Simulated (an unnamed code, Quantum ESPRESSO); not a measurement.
## SrCl2 (Fm-3m): Raman and infrared activity

Aim: Raman and infrared lines of SrCl2 (Fm-3m).

Program: Quantum ESPRESSO 8.0 development, patched. Level of theory: DFT LDA, scalar-relativistic, plane waves, PseudoDojo norm-conserving pseudopotentials. Results are calculated unless marked as measured.

### Step 1. Starting point

Symmetry: Fm-3m, No. 225, cubic system. The conventional cell has a = 6.977 Å, b = 6.977 Å, c = 6.977 Å, α = 90.00°, β = 90.00°, γ = 90.00°. Nearest to Sr lie 8 Cl at 3.02 Å. Nearest to Cl lie 4 Sr at 3.02 Å. Farther neighbours and most contacts between anions are not listed.

As a file:

```
Sr Cl
1.0
    -3.48835    0.00000    3.48835
     0.00000    3.48835    3.48835
    -3.48835    3.48835    0.00000
Sr Cl
1 2
Direct
  0.00000 0.00000 0.00000
  0.75000 0.75000 0.75000
  0.25000 0.25000 0.25000
```

### Step 2. A probe with smearing

Before anything dear is run, a loose run with smearing shows whether this is a metal and how far the cell is from rest.

The input, probe.in:

```
&control
   calculation = 'scf'
   prefix = 'x'
   outdir = './tmp'
   pseudo_dir = './pseudo'
   tprnfor = .true.
   tstress = .true.
   verbosity = 'high'
/
&system
   ibrav = 2
   celldm(1) = 13.18405225
   nat = 3
   ntyp = 2
   ecutwfc = 56.0
   occupations = 'smearing'
   smearing = 'gaussian'
   degauss = 0.01
/
&electrons
   conv_thr = 1.0d-07
   mixing_beta = 0.7
   electron_maxstep = 100
/
ATOMIC_SPECIES
 Sr     87.6200  Sr.upf
 Cl     35.4500  Cl.upf
ATOMIC_POSITIONS crystal
 Sr     0.000000000   0.000000000   0.000000000
 Cl     0.750000000   0.750000000   0.750000000
 Cl     0.250000000   0.250000000   0.250000000
K_POINTS automatic
 4 4 4 0 0 0
```

Run with:

```bash
> OMP_NUM_THREADS=1 mpirun -n 4 pw.x -nk 4 -in probe.in > probe.out
```

What it wrote:

```text
[banners, grids, parts of the stress and lines that vanish by symmetry left out]
Program PWSCF v.8.0dev
     bravais-lattice index     =            2
     lattice parameter (alat)  =      13.1841  a.u.
[...]
kinetic-energy cutoff     =      56.0000  Ry
     charge density cutoff     =     224.0000  Ry
     scf convergence threshold =      1.0E-07
[...]
Exchange-correlation= SLA-PW-NOGX-NOGC
                           (   1   4   0   0   0   0   0)
[...]
48 Sym. Ops., with inversion, found
[...]
(     0          1          0      )
                  (     0          0          1      )
[...]
(  0.0000000  1.0000000  0.0000000 )
                  (  0.0000000  0.0000000  1.0000000 )
[...]
(     1          0         -1      )
                  (     0          0         -1      )
[...]
(     0          1         -1      )
                  (     0          1          0      )
[...]
( -1.0000000  0.0000000  0.0000000 )
                  (  0.0000000  1.0000000  0.0000000 )
[...]
number of k points=     8  Gaussian smearing, width (Ry)=  0.0100
[...]
End of self-consistent calculation
[...]
the Fermi energy is     4.6287 ev
!    total energy              =    -134.69712333 Ry
[...]
convergence has been achieved in   7 iterations
[...]
atom    1 type  1   force =     0.00000000    0.00000000   -0.00000000
     atom    2 type  2   force =     0.00000000    0.00000000    0.00000000
     atom    3 type  2   force =     0.00000000    0.00000000    0.00000000
[...]
Total force =     0.000000     Total SCF correction =     0.000000
[...]
total   stress  (Ry/bohr**3)                   (kbar)     P=      -30.93
[...]
XML data file, charge density, pseudopotentials, collected wavefunctions

   JOB DONE.
```

It took 2.8 s on 4 MPI ranks of Arm Neoverse V2, shared host; 11 s of CPU time.

Numbers from this step:

* volume per atom: 28.30 Å³
* pressure: -3.093 GPa
* gap on the k-mesh: 4.881 eV

A gap of 4.9 eV opens on this mesh, so the crystal is taken as an insulator; the start stands at -3.1 GPa.

### Step 3. Relaxation

Frequencies change by per cents with a per cent of volume, so the structure is first brought to rest at this level of theory.

The input, relax.in:

```
&control
   calculation = 'vc-relax'
   prefix = 'x'
   outdir = './tmp'
   pseudo_dir = './pseudo'
   tprnfor = .true.
   tstress = .true.
   forc_conv_thr = 2.0d-05
   etot_conv_thr = 1.0d-07
   nstep = 40
/
&system
   ibrav = 2
   celldm(1) = 13.18405225
   nat = 3
   ntyp = 2
   ecutwfc = 56.0
   occupations = 'fixed'
   nbnd = 14
/
&electrons
   conv_thr = 1.0d-11
   mixing_beta = 0.7
   electron_maxstep = 100
/
&ions
/
&cell
   press_conv_thr = 0.2
/
ATOMIC_SPECIES
 Sr     87.6200  Sr.upf
 Cl     35.4500  Cl.upf
ATOMIC_POSITIONS crystal
 Sr     0.000000000   0.000000000   0.000000000
 Cl     0.750000000   0.750000000   0.750000000
 Cl     0.250000000   0.250000000   0.250000000
K_POINTS automatic
 6 6 6 0 0 0
```

Run with:

```bash
> OMP_NUM_THREADS=1 mpirun -n 4 pw.x -nk 4 -in relax.in > relax.out
```

What it wrote:

```text
[banners, grids, parts of the stress and lines that vanish by symmetry left out]
[banner, memory and clock lines left out]
Program PWSCF v.8.0dev

[...]
kinetic-energy cutoff     =      56.0000  Ry
     charge density cutoff     =     224.0000  Ry
     scf convergence threshold =      1.0E-11
[...]
energy convergence thresh.=      1.0E-07
     force convergence thresh. =      2.0E-05
     press convergence thresh. =      2.0E-01
     Exchange-correlation= SLA-PW-NOGX-NOGC
                           (   1   4   0   0   0   0   0)
[...]
48 Sym. Ops., with inversion, found
[...]
number of k points=    16
[...]
c_bands: 1 eigenvalues not converged on the other pools
[...]
End of self-consistent calculation
[...]
highest occupied, lowest unoccupied level (ev):     2.9007    7.7817
!    total energy              =    -134.69712965 Ry
[...]
convergence has been achieved in  11 iterations
[...]
atom    1 type  1   force =     0.00000000    0.00000000    0.00000000
     atom    2 type  2   force =     0.00000000    0.00000000   -0.00000000
     atom    3 type  2   force =     0.00000000   -0.00000000   -0.00000000
     Total force =     0.000000     Total SCF correction =     0.000000
[...]
total   stress  (Ry/bohr**3)                   (kbar)     P=      -30.88
[...]
number of bfgs steps    =   0
[...]
CELL_PARAMETERS (alat= 13.18405225)
[...]
ATOMIC_POSITIONS (crystal)
Sr               0.0000000000        0.0000000000        0.0000000000
Cl               0.7500000000        0.7500000000        0.7500000000
Cl               0.2500000000        0.2500000000        0.2500000000
[...]
New effective cutoffs (rho, wfc):  225.85   56.59
[...]
End of self-consistent calculation
[...]
highest occupied, lowest unoccupied level (ev):     3.0534    7.9939
!    total energy              =    -134.69885573 Ry
[...]
convergence has been achieved in   7 iterations
[...]
atom    1 type  1   force =    -0.00000000   -0.00000000    0.00000000
     atom    2 type  2   force =     0.00000000    0.00000000    0.00000000
     atom    3 type  2   force =     0.00000000    0.00000000   -0.00000000
     Total force =     0.000000     Total SCF correction =     0.000000
[...]
total   stress  (Ry/bohr**3)                   (kbar)     P=      -25.63
[...]
number of bfgs steps    =   1
[...]
WARNING: bfgs curvature condition failed, Theta= 0.974
[...]
CELL_PARAMETERS (alat= 13.18405225)
[...]
ATOMIC_POSITIONS (crystal)
Sr               0.0000000000       -0.0000000000        0.0000000000
[...]
New effective cutoffs (rho, wfc):  229.47   57.50
[...]
End of self-consistent calculation
[...]
highest occupied, lowest unoccupied level (ev):     3.2894    8.3206
!    total energy              =    -134.70078724 Ry
[...]
convergence has been achieved in   8 iterations
[...]
atom    1 type  1   force =     0.00000000    0.00000000    0.00000000
     atom    2 type  2   force =     0.00000000    0.00000000    0.00000000
     atom    3 type  2   force =     0.00000000    0.00000000    0.00000000
     Total force =     0.000000     Total SCF correction =     0.000000
[...]
total   stress  (Ry/bohr**3)                   (kbar)     P=      -16.96
[...]
number of bfgs steps    =   2
[...]
CELL_PARAMETERS (alat= 13.18405225)
[...]
ATOMIC_POSITIONS (crystal)
[...]
New effective cutoffs (rho, wfc):  235.06   58.90
[...]
End of self-consistent calculation
[...]
highest occupied, lowest unoccupied level (ev):     3.6599    8.7646
!    total energy              =    -134.70207507 Ry
[...]
convergence has been achieved in   8 iterations
[...]
atom    1 type  1   force =     0.00000000    0.00000000   -0.00000000
     atom    2 type  2   force =     0.00000000    0.00000000   -0.00000000
     atom    3 type  2   force =     0.00000000   -0.00000000    0.00000000
     Total force =     0.000000     Total SCF correction =     0.000000
[...]
total   stress  (Ry/bohr**3)                   (kbar)     P=       -1.96
[...]
number of bfgs steps    =   3
[...]
CELL_PARAMETERS (alat= 13.18405225)
[...]
ATOMIC_POSITIONS (crystal)
[...]
New effective cutoffs (rho, wfc):  235.79   59.08
[...]
End of self-consistent calculation
[...]
highest occupied, lowest unoccupied level (ev):     3.7083    8.8089
!    total energy              =    -134.70209027 Ry
[...]
convergence has been achieved in   7 iterations
[...]
atom    1 type  1   force =     0.00000000    0.00000000    0.00000000
     atom    2 type  2   force =     0.00000000   -0.00000000    0.00000000
     atom    3 type  2   force =     0.00000000    0.00000000   -0.00000000
     Total force =     0.000000     Total SCF correction =     0.000000
[...]
total   stress  (Ry/bohr**3)                   (kbar)     P=        0.13
[...]
number of bfgs steps    =   4
[...]
CELL_PARAMETERS (alat= 13.18405225)
[...]
ATOMIC_POSITIONS (crystal)
[...]
New effective cutoffs (rho, wfc):  235.74   59.07
[...]
End of self-consistent calculation
[...]
highest occupied, lowest unoccupied level (ev):     3.7052    8.8060
!    total energy              =    -134.70209034 Ry
[...]
convergence has been achieved in   5 iterations
[...]
atom    1 type  1   force =    -0.00000000   -0.00000000    0.00000000
     atom    2 type  2   force =    -0.00000000   -0.00000000    0.00000000
     atom    3 type  2   force =     0.00000000    0.00000000   -0.00000000
     Total force =     0.000000     Total SCF correction =     0.000000
[...]
total   stress  (Ry/bohr**3)                   (kbar)     P=       -0.00
[...]
bfgs converged in   6 scf cycles and   5 bfgs steps
[...]
End of BFGS Geometry Optimization
     Final enthalpy           =    -134.7020903418 Ry
     File ./tmp/x.bfgs deleted, as requested
[...]
CELL_PARAMETERS (alat= 13.18405225)
[...]
ATOMIC_POSITIONS (crystal)
[...]
Cl               0.7500000000        0.7500000000        0.7500000000
Cl               0.2500000000        0.2500000000        0.2500000000
[...]
Final scf calculation at the relaxed structure.
[...]
kinetic-energy cutoff     =      56.0000  Ry
     charge density cutoff     =     224.0000  Ry
     scf convergence threshold =      1.0E-13
[...]
press convergence thresh. =      2.0E-01
     Exchange-correlation= SLA-PW-NOGX-NOGC
                           (   1   4   0   0   0   0   0)
[...]
48 Sym. Ops., with inversion, found
[...]
number of k points=    16
[...]
c_bands:  1 eigenvalues not converged
     c_bands: 2 eigenvalues not converged on the other pools
[...]
End of self-consistent calculation
[...]
highest occupied, lowest unoccupied level (ev):     3.7053    8.8061
!    total energy              =    -134.70157556 Ry
[...]
convergence has been achieved in  11 iterations
[...]
atom    1 type  1   force =    -0.00000000    0.00000000    0.00000000
     atom    2 type  2   force =     0.00000000   -0.00000000    0.00000000
     atom    3 type  2   force =    -0.00000000    0.00000000   -0.00000000
     Total force =     0.000000     Total SCF correction =     0.000000
[...]
total   stress  (Ry/bohr**3)                   (kbar)     P=       -1.26
[...]
XML data file, charge density, pseudopotentials, collected wavefunctions
```

Run time: 25 s. Hardware: 4 MPI ranks.

Step by step:

```
step  energy less that of the first step (eV)  largest force (eV/Å)  pressure (GPa)  volume (Å³)
   1                                   0.0000                0.0000           -3.09        84.90
   2                                  -0.0235                0.0000           -2.56        83.57
   3                                  -0.0498                0.0000           -1.70        81.60
   4                                  -0.0673                0.0000           -0.20        78.70
   5                                  -0.0675                0.0000            0.01        78.34
   6                                  -0.0675                0.0000            0.00        78.37
   7                                  -0.0605                0.0000           -0.13        78.37
```

```
conventional cell, symmetrised  before  after  change
                         a (Å)   6.977  6.793  -2.6 %
                         b (Å)   6.977  6.793  -2.6 %
                         c (Å)   6.977  6.793  -2.6 %
              volume (Å³/atom)   28.30  26.12  -7.7 %
```

The relaxed structure:

```
Sr Cl
1.0
    -3.39649    0.00000    3.39649
     0.00000    3.39649    3.39649
    -3.39649    3.39649    0.00000
Sr Cl
1 2
Direct
  0.00000 0.00000 0.00000
  0.75000 0.75000 0.75000
  0.25000 0.25000 0.25000
```

The last row of the table of steps is pw.x's closing run on a basis chosen anew for the final cell, so its energy can jump.

Numbers from this step:

| Quantity | Value |
| --- | --- |
| volume per atom | 26.12 Å³ |
| pressure | -0.126 GPa |
| gap on the k-mesh | 5.101 eV |

The volume changes by -7.7 % from the cell with which this run began.

### Step 4. Relaxation

A variable-cell run keeps the plane waves of its start, so its end shows a stress on a fresh basis; a second run from that cell removes it.

Changes to relax.in since step 3:

```diff
@@ -13,3 +13,3 @@
    ibrav = 2
-   celldm(1) = 13.18405225
+   celldm(1) = 12.8368829
    nat = 3
```

What it wrote:

```text
[banners, grids, parts of the stress and lines that vanish by symmetry left out]
[banner, memory and clock lines left out]
Program PWSCF v.8.0dev

[...]
kinetic-energy cutoff     =      56.0000  Ry
     charge density cutoff     =     224.0000  Ry
     scf convergence threshold =      1.0E-11
[...]
energy convergence thresh.=      1.0E-07
     force convergence thresh. =      2.0E-05
     press convergence thresh. =      2.0E-01
     Exchange-correlation= SLA-PW-NOGX-NOGC
                           (   1   4   0   0   0   0   0)
[...]
48 Sym. Ops., with inversion, found
[...]
number of k points=    16
[...]
c_bands:  1 eigenvalues not converged
     c_bands: 1 eigenvalues not converged on the other pools
[...]
End of self-consistent calculation
[...]
highest occupied, lowest unoccupied level (ev):     3.7053    8.8061
!    total energy              =    -134.70157556 Ry
[...]
convergence has been achieved in  10 iterations
[...]
atom    1 type  1   force =     0.00000000    0.00000000    0.00000000
     atom    2 type  2   force =     0.00000000    0.00000000    0.00000000
     atom    3 type  2   force =     0.00000000    0.00000000    0.00000000
     Total force =     0.000000     Total SCF correction =     0.000000
[...]
total   stress  (Ry/bohr**3)                   (kbar)     P=       -1.26
[...]
number of bfgs steps    =   0
[...]
CELL_PARAMETERS (alat= 12.83688290)
[...]
ATOMIC_POSITIONS (crystal)
Sr               0.0000000000        0.0000000000        0.0000000000
Cl               0.7500000000        0.7500000000        0.7500000000
Cl               0.2500000000        0.2500000000        0.2500000000
[...]
New effective cutoffs (rho, wfc):  223.38   56.00
[...]
End of self-consistent calculation
[...]
highest occupied, lowest unoccupied level (ev):     3.7121    8.8123
!    total energy              =    -134.70157814 Ry
[...]
convergence has been achieved in   4 iterations
[...]
atom    1 type  1   force =     0.00000000    0.00000000    0.00000000
     atom    2 type  2   force =     0.00000000    0.00000000   -0.00000000
     atom    3 type  2   force =     0.00000000    0.00000000    0.00000000
     Total force =     0.000000     Total SCF correction =     0.000000
[...]
total   stress  (Ry/bohr**3)                   (kbar)     P=       -0.96
[...]
number of bfgs steps    =   1
[...]
CELL_PARAMETERS (alat= 12.83688290)
[...]
ATOMIC_POSITIONS (crystal)
Sr              -0.0000000000        0.0000000000       -0.0000000000
[...]
New effective cutoffs (rho, wfc):  223.52   56.03
[...]
End of self-consistent calculation
[...]
highest occupied, lowest unoccupied level (ev):     3.7223    8.8216
!    total energy              =    -134.70158070 Ry
[...]
convergence has been achieved in   6 iterations
[...]
atom    1 type  1   force =    -0.00000000   -0.00000000    0.00000000
     atom    2 type  2   force =    -0.00000000   -0.00000000    0.00000000
     atom    3 type  2   force =     0.00000000    0.00000000    0.00000000
     Total force =     0.000000     Total SCF correction =     0.000000
[...]
total   stress  (Ry/bohr**3)                   (kbar)     P=       -0.51
[...]
number of bfgs steps    =   2
[...]
CELL_PARAMETERS (alat= 12.83688290)
[...]
ATOMIC_POSITIONS (crystal)
[...]
New effective cutoffs (rho, wfc):  223.69   56.08
[...]
End of self-consistent calculation
[...]
highest occupied, lowest unoccupied level (ev):     3.7339    8.8322
!    total energy              =    -134.70158171 Ry
[...]
convergence has been achieved in   6 iterations
[...]
atom    1 type  1   force =     0.00000000    0.00000000    0.00000000
     atom    2 type  2   force =    -0.00000000   -0.00000000    0.00000000
     atom    3 type  2   force =     0.00000000    0.00000000   -0.00000000
     Total force =     0.000000     Total SCF correction =     0.000000
[...]
total   stress  (Ry/bohr**3)                   (kbar)     P=        0.00
[...]
number of bfgs steps    =   3
[...]
small trust_radius: resetting bfgs history
[...]
CELL_PARAMETERS (alat= 12.83688290)
[...]
ATOMIC_POSITIONS (crystal)
[...]
New effective cutoffs (rho, wfc):  223.69   56.08
[...]
End of self-consistent calculation
[...]
highest occupied, lowest unoccupied level (ev):     3.7339    8.8322
!    total energy              =    -134.70158171 Ry
[...]
convergence has been achieved in   1 iterations
[...]
atom    1 type  1   force =     0.00000000    0.00000000    0.00000000
     atom    2 type  2   force =     0.00000000    0.00000000   -0.00000000
     atom    3 type  2   force =     0.00000000    0.00000000    0.00000000
     Total force =     0.000000     Total SCF correction =     0.000000
[...]
total   stress  (Ry/bohr**3)                   (kbar)     P=        0.00
[...]
bfgs converged in   5 scf cycles and   4 bfgs steps
[...]
End of BFGS Geometry Optimization
     Final enthalpy           =    -134.7015817081 Ry
     File ./tmp/x.bfgs deleted, as requested
[...]
CELL_PARAMETERS (alat= 12.83688290)
[...]
ATOMIC_POSITIONS (crystal)
[...]
Cl               0.7500000000        0.7500000000        0.7500000000
Cl               0.2500000000        0.2500000000        0.2500000000
[...]
Final scf calculation at the relaxed structure.
[...]
kinetic-energy cutoff     =      56.0000  Ry
     charge density cutoff     =     224.0000  Ry
     scf convergence threshold =      1.0E-13
[...]
press convergence thresh. =      2.0E-01
     Exchange-correlation= SLA-PW-NOGX-NOGC
                           (   1   4   0   0   0   0   0)
[...]
48 Sym. Ops., with inversion, found
[...]
number of k points=    16
[...]
c_bands: 2 eigenvalues not converged on the other pools
[...]
End of self-consistent calculation
[...]
highest occupied, lowest unoccupied level (ev):     3.7339    8.8322
!    total energy              =    -134.70155803 Ry
[...]
convergence has been achieved in  11 iterations
[...]
atom    1 type  1   force =     0.00000000    0.00000000    0.00000000
     atom    2 type  2   force =     0.00000000    0.00000000   -0.00000000
     atom    3 type  2   force =    -0.00000000   -0.00000000    0.00000000
     Total force =     0.000000     Total SCF correction =     0.000000
[...]
total   stress  (Ry/bohr**3)                   (kbar)     P=       -0.05
[...]
XML data file, charge density, pseudopotentials, collected wavefunctions
```

Wall time 18 s (4 MPI ranks); 70 s of CPU time.

Little changed from the start: no atom moved by 0.005 Å and no cell edge by 0.1 %.

The last row of the table of steps is pw.x's closing run on a basis chosen anew for the final cell, so its energy can jump.

Read from the output:

```
volume per atom   : 26.05 Å³
pressure          : -0.005 GPa
gap on the k-mesh : 5.098 eV
```

The volume changes by -0.3 % from the cell with which this run began.

(Part 1 of 3 ends here.)

[Host names and launcher messages were left out of these logs when they were recorded.]

[Logs are printed without paths, hosts, clocks, repeated set-up lines and the standing remarks that a program may print on its own settings, such as how far it seeks lower states.]

[Hosts, paths, dates, database ids (printed as entryN), source tags and the programs' standing remarks are cut or masked in the printed files.]
